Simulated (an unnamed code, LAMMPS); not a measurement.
# Aqueous NH4+ and HSO4-, 4.9 mol of salt per kg of water at 330 K (179 atoms): cheaper and dearer calculations compared, part 2 of 2

One fixed geometry of aqueous NH4+ and HSO4-, 4.9 mol of salt per kg of water at 330 K (179 atoms) is solved on a ladder of settings. A setting counts as converged where the r.m.s. difference of forces stays under 1 % of the r.m.s. force.

unnamed code; Kohn-Sham DFT, PBE+D4, PAW (set soft_2), plane waves.

The cell: 61 O, 4 S, 110 H and 4 N. The network of contacts between molecules at the start is that of the classical potential that made the cell. The concentration wasn't checked against solubility and may exceed it. The density was typed from a rule of thumb and may lie off the real one at this temperature. Only the Γ point is sampled, in a cell whose shortest periodic width is 12 Å.

So far. Step 9 (Functional PBE0+D4): Forces differ from the reference by 382 meV/Å r.m.s., 47 % of their size; the pressure by -3.0 GPa and the gap by +2.7 eV. It took 4.5 min and 17 cycles; the reference's time can't be set against it, since the two runs asked for unlike analyses. Step 10 (Changed: scf.occupations.method = "cold" and …): Forces differ from the reference by 0.001 meV/Å r.m.s., 1.0e-4 % of their size. The change had no effect here: energy, forces and cycles are those of the reference.

**12. The reference in detail**

The comparisons rest on this run, so its electronic structure is set out here.

Neighbours are counted within 1.21 Å (H-O), 1.27 Å (H-N), 2.08 Å (O-S).

Length of the force by element and coordination:

```
element  coordination  atoms  mean length of the force (eV/Å)  spread  least  most
      H           all    110                             1.13   0.399  0.237  3.46
      N           all      4                             2.43    1.16   1.00  4.06
      O           all     61                             1.13   0.965  0.108  4.66
      O             1     12                             2.48    1.33  0.692  4.66
      O             2     49                            0.796   0.414  0.108  2.30
      S           all      4                             3.14   0.802   2.23  4.18
```

Löwdin charges by element and coordination (they lack the spilled electrons, 0.039 e an atom on average):

```
element  coordination  atoms  mean charge (e)  spread   least    most
      H           all    110            0.382  0.0165   0.333   0.412
      N           all      4           -0.502  0.0238  -0.536  -0.472
      O           all     61           -0.706  0.0266  -0.763  -0.630
      O             1     12           -0.732  0.0214  -0.763  -0.681
      O             2     49           -0.699  0.0237  -0.739  -0.630
      S           all      4             2.53  0.0155    2.51    2.55
```

Density of states as counts of states in windows of 1 eV (from the Fermi level), total and the larger projections:

```
from (eV)  to (eV)  total   O p   H s  O s
      -10       -9   44.0  25.7  11.4  1.2
       -9       -8   65.4  37.0  16.8  1.5
       -8       -7   18.6  11.9   2.9  1.3
       -7       -6   23.8  20.2   1.4  1.4
       -6       -5   51.6  43.1   2.9  3.6
       -5       -4   47.2  41.5   1.5  2.7
       -4       -3   66.6  64.2   0.5  0.8
       -3       -2   44.7  43.8   0.2  0.1
       -2       -1    1.5   1.5   0.0  0.0
       -1        1    0.0   0.0   0.0  0.0
        1        2    0.6   0.0   0.4  0.1
        2        3    1.4   0.1   0.8  0.3
        3        4   15.2   2.2   6.8  2.1
        4        5   24.1   3.1  10.7  2.7
```

Between -26 and -10 eV lie 148 more states.

The levels nearest the highest filled one (over half full), pooled over k-points and spins:

```
level less the highest filled one (eV)  occupation
                                -0.403           2
                                -0.348           2
                                -0.249           2
                                -0.185           2
                                -0.088           2
                                     0           2
                                  4.05           0
                                  5.23           0
                                  5.33           0
                                  5.38           0
                                  5.46           0
                                  5.63           0
```

ELF in the bc plane at fractional x = 0.044, with atoms of O and N and H within 0.2 Å of it. It is the smooth field of the valence electrons, not physical close to the nuclei.

Ten even steps from '0' (0.00) to '9' (0.94), each cell a mean:
```
0037863210001222100000014778997200
0001210000000000000000025763685100
1014676300122210000000014786674002
1126888611234421000000002798741013
1257877510123310000000000133100001
3545764200000000000000000001000001
7776431000000000000000001477653137
6576310012210000000000003798888458
8886101344310000001220002687677338
7763002577520000025653100389863014
1100001489620000257886520158730000
0000000133200000488569960122210000
0000000001100000489879961477630000
0000000000000000267654411577521122
4112211000000000001000000243224677
6268767510011100000245200001257668
6279768840012100013699610000147768
3037657840000000146788510121015787
0026997410000000168888620021000111
0014774100012333138988620000001110
0012321100257678712454210000013331
0048876520278778720000000000023431
0168867850158887520000000001111110
0148877740025776410000001236884000
```
Columns run along b (12.0 Å), rows up along c (12.0 Å). Atoms in or near the plane, at fractional coordinates: O at (0.02, 0.67), O at (0.94, 0.32), N at (0.80, 0.92), O at (0.16, 0.28), H at (0.08, 0.32), H at (0.14, 0.20), O at (0.57, 0.51), H at (0.65, 0.49), H at (0.80, 0.57), H at (0.26, 0.55).

Valence density in the bc plane at fractional x = 0.044, with atoms of O and N and H within 0.2 Å of it. It is the smooth field of the valence electrons, not physical close to the nuclei.

Values in e/Å³, 13 rows by 16 columns, each cell a mean:
```
0.0 0.2 0.4 0.1 0.0 0.0 0.0 0.0 0.0 0.0 0.0 0.2 1.6 2.0 0.3 0.0
0.1 0.5 1.2 0.3 0.1 0.1 0.0 0.0 0.0 0.0 0.0 0.2 1.6 1.5 0.2 0.1
0.3 1.3 2.2 0.4 0.1 0.1 0.0 0.0 0.0 0.0 0.0 0.0 0.1 0.1 0.0 0.1
2.7 1.2 0.4 0.1 0.0 0.0 0.0 0.0 0.0 0.0 0.0 0.0 0.4 0.6 0.2 0.6
4.0 0.9 0.1 0.1 0.2 0.1 0.0 0.0 0.0 0.0 0.0 0.1 1.9 3.2 0.7 1.0
0.1 0.1 0.0 0.3 0.7 0.1 0.0 0.0 0.7 1.5 0.3 0.1 0.7 0.8 0.1 0.1
0.0 0.0 0.0 0.1 0.2 0.0 0.0 0.1 1.9 4.1 1.1 0.1 0.3 0.2 0.0 0.0
0.1 0.0 0.0 0.0 0.0 0.0 0.0 0.0 0.1 0.2 0.1 0.1 0.3 0.3 0.3 0.3
0.4 0.8 1.8 0.6 0.1 0.0 0.0 0.0 0.0 0.2 0.1 0.0 0.1 0.3 2.6 4.1
0.2 0.9 4.5 1.4 0.1 0.0 0.0 0.0 0.4 2.0 0.6 0.1 0.1 0.1 0.8 1.2
0.0 0.2 0.7 0.1 0.0 0.1 0.1 0.1 0.6 2.1 0.5 0.0 0.0 0.0 0.1 0.1
0.0 0.3 1.4 0.5 0.1 0.8 2.4 0.7 0.1 0.1 0.0 0.0 0.0 0.0 0.1 0.1
0.0 0.8 3.5 1.2 0.1 0.4 1.3 0.3 0.0 0.0 0.0 0.0 0.1 0.3 0.1 0.0
```
Columns run along b (12.0 Å), rows up along c (12.0 Å). Atoms in or near the plane, at fractional coordinates: O at (0.02, 0.67), O at (0.94, 0.32), N at (0.80, 0.92), O at (0.16, 0.28), H at (0.08, 0.32), H at (0.14, 0.20), O at (0.57, 0.51), H at (0.65, 0.49), H at (0.80, 0.57), H at (0.26, 0.55).

Mean Löwdin charges: H +0.38, N -0.50, O -0.71, S +2.53 e (they miss 1.4 % of the electrons, so they add up to more than the cell's charge). The largest share in the top eV of filled states is O p (99 % of the projected weight), and in the lowest eV of empty states H s (65 % of the projected weight).

**13. Local order**

Bonds and neighbours are counted at the geometry of the runs.

Density 1.24 g/cm³, 9.548 Å³ an atom.

g(r), total and by pair (bins of 0.2 Å):

```
r (Å)  total   H-H   H-O    H-N   H-S   O-O   O-N
 0.90   1.83  0.00  4.28   1.62  0.00  0.00  0.00
 1.10   2.77  0.00  5.20  21.25  0.00  0.00  0.00
 1.30   0.02  0.00  0.00   0.00  0.00  0.00  0.00
 1.50   0.49  0.14  0.38   0.00  0.00  0.00  0.00
 1.70   1.51  2.76  1.08   0.00  0.00  0.00  0.00
 1.90   0.45  0.16  0.89   0.00  0.42  0.00  0.00
 2.10   0.49  0.68  0.49   0.00  1.08  0.00  0.00
 2.30   0.61  0.93  0.39   0.00  0.27  0.80  0.00
 2.50   0.84  1.21  0.41   0.00  1.43  1.46  0.00
 2.70   0.86  0.95  0.55   0.20  1.45  1.53  3.01
 2.90   0.92  0.75  0.81   0.89  1.65  1.56  3.33
 3.10   1.06  0.76  1.29   0.93  1.62  1.18  1.13
 3.30   1.27  1.00  1.62   1.54  0.43  1.04  1.58
 3.50   1.11  1.09  1.17   2.27  0.76  0.83  0.22
 3.70   1.05  0.99  1.11   1.02  1.12  1.01  0.20
 3.90   1.15  1.39  1.04   0.91  1.02  0.71  0.73
 4.10   0.99  0.95  0.98   0.93  1.40  1.12  0.84
 4.30   1.00  1.00  1.02   1.01  0.92  0.83  1.36
 4.50   0.93  0.96  0.90   0.75  0.92  1.03  1.39
 4.70   1.04  1.04  0.97   0.76  1.33  1.31  1.37
 4.90   0.94  1.00  0.94   0.71  1.03  0.86  0.82
 5.10   1.04  1.04  1.01   0.65  0.83  1.17  1.60
 5.30   0.98  0.89  1.08   1.32  0.88  0.84  0.98
 5.50   1.02  1.04  1.02   1.18  0.86  0.94  0.91
 5.70   0.97  0.98  0.97   0.90  0.95  1.01  0.78
 5.90   0.97  0.96  0.97   1.07  0.71  1.01  0.80
```

Bonds by pair of elements; cutoffs follow the first minimum of g(r), held within bounds set by covalent radii, and pairs that aren't listed don't count as bonded:

```
pair A-B  cutoff (Å)  bonds  mean length (Å)  spread (Å)  shortest (Å)  B about A  A about B
     H-O        1.21     94            0.999       0.008         0.936      0.855       1.54
     H-N        1.27     16             1.04       0.026         0.993      0.145          4
     O-S        2.08     16             1.47       0.077           1.4      0.262          4
```

How many atoms have how many bonded neighbours:

```
element  mean    1   2  4
      H     1  110   0  0
      N     4    0   0  4
      O  1.80   12  49  0
      S     4    0   0  4
```

Bond angles, per cent of each kind in bins of 5°:

```
angle (°)  H-O-H  O-S-O  H-N-H
   95–100    0.0    8.3    8.3
  100–105    0.0   29.2   20.8
  105–110  100.0   16.7   29.2
  110–115    0.0   12.5   25.0
  115–120    0.0   33.3    8.3
  120–125    0.0    0.0    8.3
```

Bond angles (no mean is given where the spread exceeds 20°):

```
angle  count  mean (°)  spread (°)
H-O-H     45       110           0
O-S-O     24       109         7.1
H-N-H     24       109         6.8
H-O-S      4       102         1.5
```

Hydrogen bonds between water molecules (O–O under 3.5 Å, H–O···O angle under 30°):

```
hydrogen bonds to other water  molecules
                            0          0
                            1          9
                            2         13
                            3         16
                            4          6
                            5          1
```

Bond length by coordination (bonds to H left out):

```
element  coordination  atoms  mean bond length (Å)
      O             1     12                  1.43
      O             2      4                  1.60
```

For some of the pairs, g(r) has its first main peak near 1.6 Å (H-H), 1.0 Å (H-O), 1.0 Å (H-N) and 2.8 Å (O-N). With the cutoffs above, all H atoms have 1, all N atoms have 4, 80 % of O atoms have 2 and all S atoms have 4 bonded neighbours. The 45 water molecules hold 2.49 hydrogen bonds each to other water on average, with a mean O–O distance of 2.91 Å.

Local excerpt of 13 atoms (numbers count through the whole input) about O93, picked at random; x, y, z are measured from there.

```
atom      x      y      z  distance (Å)  bonds  Löwdin charge (e)     Fx     Fy  Fz (eV/Å)
 O93   0.00   0.00   0.00          0.00      2              -0.71  -0.45   0.25      -0.10
 H95   0.64   0.36  -0.68          1.00      1               0.38  -0.91  -0.09      -0.37
 H94  -0.94   0.17  -0.30          1.00      1               0.40   1.16   0.29       0.18
 H28   1.35   1.06   0.78          1.89      1               0.34   0.05   0.10       1.01
 H89  -1.22  -1.72  -0.22          2.12      1               0.38   0.46  -1.35      -0.42
H121  -1.14  -0.91   2.22          2.66      1               0.39  -1.00  -0.88      -0.43
O105   1.57   1.49  -1.65          2.73      2              -0.73  -0.01  -0.65      -0.33
 N25   2.01   1.36   1.54          2.88      4              -0.51   0.18   0.39       1.71
 O87  -1.17  -2.59  -0.70          2.93      2              -0.71  -0.08   0.40      -0.19
O120  -2.05  -1.23   1.96          3.09      2              -0.72   0.58   0.06      -0.05
 H88  -0.49  -3.18  -0.26          3.23      1               0.38  -0.45   0.73       0.09
O168  -3.01   0.55  -1.15          3.27      2              -0.71  -0.44  -0.46      -0.50
H107   1.62   2.47  -1.42          3.28      1               0.38   0.12  -0.76      -0.54
```

The column of bonds counts only the pairs H-O within 1.21 Å, H-N within 1.27 Å, O-S within 2.08 Å; other neighbours, such as metal atoms beside each other in a compound, aren't counted, and periodic images can show an atom twice.

**14. Summary of results**

| Quantity | Value |
| --- | --- |
| free energy per atom | -231.9736 eV/atom |
| pressure | 0.5244 GPa |
| r.m.s. force component | 0.8213 eV/Å |
| gap (highest filled to lowest empty level) | 4.049 eV |
| wall time of the 8 DFT runs | 17 min |

What this shows: No finished run tests a higher cutoff or a denser k-mesh on its own, so convergence there is open. Of the numerical variants, support functions high (1.4 %) and support functions low (1.4 %) lie over 1 %. Scf.occupations.method = "cold" and scf.occupations.width = 0.025 had no effect here: forces stay within 0.002 meV/Å and the energy within 0.002 meV/atom. Among the changes of functional, dispersion, potentials or spin set against this reference that can be judged, functional PBE0+D4 moves the forces most, by 382 meV/Å r.m.s. (47 %). Left aside here: spin polarised (0.018 meV/Å). At 179 atoms the fastest of the runs at a preset level, support functions low, takes roughly 4.2 times the time of plane waves (whose run also made extra analyses, so the like-for-like ratio is larger), in 11 SCF cycles against 9. Differences between support functions and plane waves include what basis error the plane-wave run still has. The gap changes by +2.65 eV with PBE0 (besides, the parameters of the dispersion term change with the functional).

The highest filled and lowest empty levels differ by 4.05 eV (at Γ alone); a semilocal functional tends to put such gaps too low. In a disordered cell it changes from sample to sample and from frame to frame. With the cutoffs above, all H atoms have 1, all N atoms have 4, 80 % of O atoms have 2 and all S atoms have 4 bonded neighbours. The 45 water molecules hold 2.49 hydrogen bonds each to other water on average, with a mean O–O distance of 2.91 Å.

Caveats: In the spin-polarised runs the search for a state of lower energy was switched off. The force components of 0.82 eV/Å r.m.s. come partly from thermal motion and partly from the difference between the classical potential and DFT, above all in bond lengths inside molecules. The pressure of a single frame lacks the kinetic term.

Measured cost of this study's runs, whether or not they are used above (H110S4N4O61, 179 atoms), on shared hosts:

| program | run | level | k-mesh | cutoff | hardware | runs | wall time |
| --- | --- | --- | --- | --- | --- | --- | --- |
| unnamed code | SCF and DOS | PBE+D4 | 1×1×1 | 420 eV | 8 threads of Arm Neoverse V1 | 2 | 19 to 21 s each |
| unnamed code | SCF and DOS | PBE+D3(BJ) | 1×1×1 | 420 eV | 8 threads of Arm Neoverse V1 | 1 | 18 s |
| unnamed code | SCF and DOS | PBE+D4, low-accuracy support functions | 1×1×1 | 420 eV | 8 threads of Arm Neoverse V1 | 1 | 90 s |
| unnamed code | SCF and DOS | PBE+D4, spin-polarised | 1×1×1 | 420 eV | 8 threads of Arm Neoverse V1 | 1 | 24 s |
| unnamed code | SCF and DOS | PBE+D4, high-accuracy support functions | 1×1×1 | 631 eV | 8 threads of Arm Neoverse V1 | 1 | 5.9 min |
| unnamed code | SCF and DOS | PBE0+D4 | 1×1×1 | 420 eV | 8 threads of Arm Neoverse V1 | 1 | 4.5 min |

[Logs are printed without paths, hosts, clocks, repeated set-up lines and the standing remarks that a program may print on its own settings, such as how far it seeks lower states.]

[Hosts, paths, dates, database ids (printed as entryN), source tags and the programs' standing remarks are cut or masked in the printed files.]
